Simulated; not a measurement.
# Current across vacuum gaps: Re(0001) / 4.75 Å vacuum / Re(0001) and others, part 2 of 2

Aim: how fast does the conductance fall with the vacuum gap, starting from Re(0001) / 4.75 Å vacuum / Re(0001)?

unnamed code; plane-wave DFT, PBEsol, PAW files; density and current solved under bias between two reservoirs (Landauer), atoms on ideal sites; PAW set soft_1.

So far, I/V at the lowest positive bias, per cell (G₀): step 2 (the sweep at 4.75 Å) 0.0825; step 3 (another cell, gap 6.5 A, plane to plane) 0.00589.

### Step 4. The sweep at 3.25 Å, gap 3.25 A, plane to plane

The electrodes are moved to 3.25 Å; the physical settings stay.

The cell differs from the one that the last finished run ended in (c 65.082 → 61.832 Å).

Input file input.yaml:

```yaml
crystal:
  lattice:
    - [2.7608, 0.0, 0.0]
    - [-1.3804, 2.3909229348, 0.0]
    - [0.0, 0.0, 61.832]
  atoms:
    - { symbol: Re, position: [0.3333333333, 0.6666666667, 0.1132099884] }
    - { symbol: Re, position: [0.6666666667, 0.3333333333, 0.1492609005] }
    - { symbol: Re, position: [0.3333333333, 0.6666666667, 0.1853118127] }
    - { symbol: Re, position: [0.6666666667, 0.3333333333, 0.2213627248] }
    - { symbol: Re, position: [0.3333333333, 0.6666666667, 0.257413637] }
    - { symbol: Re, position: [0.6666666667, 0.3333333333, 0.2934645491] }
    - { symbol: Re, position: [0.3333333333, 0.6666666667, 0.3295154612] }
    - { symbol: Re, position: [0.6666666667, 0.3333333333, 0.3655663734] }
    - { symbol: Re, position: [0.3333333333, 0.6666666667, 0.4016172855] }
    - { symbol: Re, position: [0.6666666667, 0.3333333333, 0.4376681977] }
    - { symbol: Re, position: [0.3333333333, 0.6666666667, 0.4737191098] }
    - { symbol: Re, position: [0.3333333333, 0.6666666667, 0.5262808902] }
    - { symbol: Re, position: [0.6666666667, 0.3333333333, 0.5623318023] }
    - { symbol: Re, position: [0.3333333333, 0.6666666667, 0.5983827145] }
    - { symbol: Re, position: [0.6666666667, 0.3333333333, 0.6344336266] }
    - { symbol: Re, position: [0.3333333333, 0.6666666667, 0.6704845388] }
    - { symbol: Re, position: [0.6666666667, 0.3333333333, 0.7065354509] }
    - { symbol: Re, position: [0.3333333333, 0.6666666667, 0.742586363] }
    - { symbol: Re, position: [0.6666666667, 0.3333333333, 0.7786372752] }
    - { symbol: Re, position: [0.3333333333, 0.6666666667, 0.8146881873] }
    - { symbol: Re, position: [0.6666666667, 0.3333333333, 0.8507390995] }
    - { symbol: Re, position: [0.3333333333, 0.6666666667, 0.8867900116] }
kpoints:
  mp_grid: { grid: [8, 8, 1] }
hamiltonian:
  xc: pbesol
  pseudopotentials: { kind: paw, paw: { folder: soft_1 }, xc_functional: pbe }
scf:
  occupations: { method: fermi_dirac, width: 0.1 }
  max_iter: 80
output:
  current_voltage:
    leads: [[4, 6], [15, 17]]
    bias: [0.6]
    kmesh: [18, 18]
    de: 0.036
    electrode_ends: [10, 11]
  write_potential: true
  write_density: true
  volumetric_format: npy
```

Run with:

```
$ dft run input.yaml --threads 4 --pin off --max-ram 15360MiB --backend cpu --events-out ev --progress --plain --runs-dir out
```

Numbers of over 12 decimals in the logs are rounded to 6 here.

The program printed:

```text
[...]
Crystal: 22 atoms, lattice volume = 408.144 Å³
Basis set: ecut = 420 eV, 7977 PW (Γ)
Bands: 198, of which v1, the nominal top of the filled ones, is band 165 counted from 1 (164 counted from 0)
Symmetry: 12 space group operations
[...]
k-points: 10 of 64 (time reversal used)
[...]
k-point 2: bands = [... 161 lower, 17.3122, 17.5499, 17.5678, 17.8273, 17.8409, 17.8492, 18.1253, 18.1471, ... 29 higher]
  k-point 9: bands = [... 161 lower, 17.8167, 17.8821, 17.9202, 18.0766, 18.1271, 18.4382, 18.5181, 18.9260, ... 29 higher]
--- Current–voltage curve ---
[...]
electrodes : end at 29.29 and 32.54 Å
  density    : 289 bands, filled at a thermal energy of 1.000e-1 eV; current at 300 K
[...]
At 0 V the conductance is 3.0828e-5 S, 4.6703e14 S/m².
[key lines of the parts left out:]
SCF converged after 11 iterations
Free energy (F): -236239.884520 eV
Fermi energy:    17.943010 eV
```

Wall time 6.1 min (4 threads of Arm Neoverse V1, shared host); peak memory 2.9 GiB.

This step gave:

| Property | Result |
| --- | --- |
| free energy | -236239.8845 eV |
| energy at zero smearing | -236239.5433 eV |
| Fermi energy | 17.94 eV |
| conductance at 0 V | 4.67e14 S/m² |
| conductance at 0 V per cell | 0.3979 G₀ |
| current at 0.6 V | 1.71e-5 A |
| voltage drop at 0.6 V | 0.4648 V |
| I/V at the lowest positive bias, per cell | 0.3675 G₀ |

Cell area 6.601 Å². Table of current through one cell, I by bias:

| bias (V) | current through one cell, I (μA) |
| --- | --- |
| 0.000 | 0 |
| 0.600 | 17.1 |

I/V at 0.6 V is 0.3675 G0 per cell, against 0.005891 at 6.5 Å.

By hand for the two widest gaps: β = ln(0.0825/0.00589) / (6.5 − 4.75) Å = 1.51 Å⁻¹, and ħ²β²/8m = 0.9525 eV Å² × β² = 2.17 eV.

### Step 5. All levels side by side

Times are for 4 threads of Arm Neoverse V1, shared host. The series side by side:

| no. | gap (A, plane to plane) | I/V at the lowest positive bias, per cell (G₀) | current at 0.6 V (A) | time | memory (GiB) |
| --- | --- | --- | --- | --- | --- |
| 1 | 3.25 | 0.3675 | 1.71e-5 | 6.1 min | 2.9 |
| 2 | 4.75 | 0.08255 | 3.84e-6 | 6.2 min | 3.3 |
| 3 | 6.5 | 0.005891 | 2.74e-7 | 6.6 min | 3.1 |

The runs together. Transmission per spin at 0 V, zone mean against energy, zero at the Fermi level:

| energy (eV) | 3.25 | 4.75 | 6.5 |
| --- | --- | --- | --- |
| -0.288 | 0.411 | 0.180 | 0.0152 |
| -0.252 | 0.422 | 0.148 | 0.0150 |
| -0.216 | 0.498 | 0.139 | 0.00959 |
| -0.180 | 0.481 | 0.123 | 0.0109 |
| -0.144 | 0.462 | 0.0986 | 0.0134 |
| -0.108 | 0.422 | 0.0833 | 0.0258 |
| -0.072 | 0.418 | 0.0791 | 0.0104 |
| -0.036 | 0.397 | 0.0702 | 0.00347 |
| 0.000 | 0.390 | 0.0919 | 0.00362 |
| 0.036 | 0.406 | 0.142 | 0.00431 |
| 0.072 | 0.395 | 0.173 | 0.00437 |
| 0.108 | 0.406 | 0.149 | 0.00455 |
| 0.144 | 0.381 | 0.146 | 0.00482 |
| 0.180 | 0.397 | 0.145 | 0.00579 |
| 0.216 | 0.370 | 0.147 | 0.0179 |
| 0.252 | 0.341 | 0.165 | 0.0421 |
| 0.288 | 0.347 | 0.198 | 0.0432 |

### Step 6. Results

```
I/V at 0.6 V, gap 3.25 Å                      : 0.3675 G0 per cell
I/V at 0.6 V, gap 4.75 Å                      : 0.08255 G0 per cell
I/V at 0.6 V, gap 6.5 Å                       : 0.005891 G0 per cell
decay constant β over all gaps                : 1.28 Å⁻¹
decay constant β between the two widest gaps  : 1.51 Å⁻¹
apparent barrier ħ²β²/8m from the widest gaps : 2.17 eV
```

Between the two widest gaps the current (at 0.6 V) falls by a factor of 4.5 per ångström (β = 1.5 Å⁻¹), an apparent barrier of 2.2 eV. The gaps are counted from plane to plane of nuclei. Over all gaps β is 1.3 Å⁻¹, lower, since the current saturates towards contact (0.37 G0 per cell at 3.25 Å). That is far under a work function; overlap of the surface potentials can't be assumed to explain it, and resonant states of the two faces may carry the current. The conductance at 0 V is 1.3 times I/V at 4.75 Å. At 4.75 Å the 0 V transmission averaged over ±0.3 eV is 0.13; the step from there to 0.083 is the change of the transmission under bias. The decay is taken from the current. At 0.6 V the share of the bias that falls between the cuts in the two leads rises from 77 % at 3.25 Å to 99.1 % at 6.5 Å. On every other k-point the current at 4.75 Å differs by up to 46 % (at 0.6 V), so the mesh isn't converged. Spin-orbit coupling is left out, which matters for Re.

[Logs are printed without paths, hosts, clocks, repeated set-up lines and the standing remarks that a program may print on its own settings, such as how far it seeks lower states.]

[Hosts, paths, dates, database ids (printed as entryN), source tags and the programs' standing remarks are cut or masked in the printed files.]
